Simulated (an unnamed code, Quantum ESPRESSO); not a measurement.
## InP [001], zinc blende: uniaxial strain and lateral response

The c axis is held at a set length while the cell relaxes sideways. How do the lateral strain and the stress follow? The strained cell has c along the load; unstrained it is a = 4.1532 Å, b = 4.1532 Å, c = 5.8735 Å, α = 90.00°, β = 90.00°, γ = 90.00°, with 4 atoms.

Calculated with Quantum ESPRESSO 7.5, PBEsol, GBRV 1.5 ultrasoft potentials, cutoff 680 eV, Fermi–Dirac smearing 0.02 eV, k-mesh 7×7×5, no spin polarisation, no spin-orbit coupling.

Relaxed positions at 0 %:

```csv
atom,x,y,z
In,0.0000,0.0000,0.0000
In,0.5000,0.5000,0.5000
P,0.5000,0.0000,0.7500
P,0.0000,0.5000,0.2500
```

| ε_c (%) | a (Å) | c (Å) | ε_a (%) | σ (GPa, tension positive) |
| --- | --- | --- | --- | --- |
| −3 | 4.1993 | 5.6973 | 1.109 | −1.56 |
| −2 | 4.1838 | 5.7560 | 0.738 | −1.06 |
| 0 | 4.1532 | 5.8735 | 0.000 | 0.03 |
| 1 | 4.1392 | 5.9322 | −0.335 | 0.62 |
| 2 | 4.1254 | 5.9909 | −0.669 | 1.24 |
| 3 | 4.1110 | 6.0497 | −1.015 | 1.87 |

**Question.** Fit both responses and give the free strain and the stress at −1 %, a row left out above.

Least squares with y = y0 + y1 ε + y2 ε² (ε in %) gives ε_a = 0.010 + (−0.3532) ε + (0.0044) ε² and σ = 0.03 + (0.573) ε + (0.014) ε² GPa. The linear terms put the ratio of free to applied strain at −0.353 and the Young modulus at 57 GPa.

At −1 % the free strain comes out as 0.368 %. The run itself gives 0.372 %, so the estimate misses by 0.004 %; the fitted rows themselves lie up to 0.010 % off the law.

The stress comes out as −0.53 GPa. The run itself gives −0.53 GPa, so the estimate misses by 0.00 GPa, a rounding's worth.

Along a cube axis ν = C12/(C11 + C12) and Y = (C11 − C12)(C11 + 2C12)/(C11 + C12), so C11 = Y(1 − ν)/[(1 + ν)(1 − 2ν)] = 93 GPa and C12 = 51 GPa.

The positive ε² term means that the crystal stiffens in tension.

The same fit over all rows at other levels or in other programs gives the strain ratio = −0.358 with PBEsol (unnamed code) and −0.356 with PBEsol (Quantum ESPRESSO, PseudoDojo).

Measured cost of this study's runs, whether or not they are used above (PBEsol, InP), on shared hosts:

| program | run | atoms | k-mesh | cutoff | hardware | runs | wall time |
| --- | --- | --- | --- | --- | --- | --- | --- |
| unnamed code | cell relaxation | 2 | 8×8×8 | 600 eV | 4 threads of Arm Neoverse V1 | 1 | 4.1 s |
| unnamed code | cell relaxation and bands | 4 | 7×7×5 | 600 eV | 4 threads of Arm Neoverse V1 | 7 | 14 to 21 s each |

[Logs are printed without paths, hosts, clocks, repeated set-up lines and the standing remarks that a program may print on its own settings, such as how far it seeks lower states.]
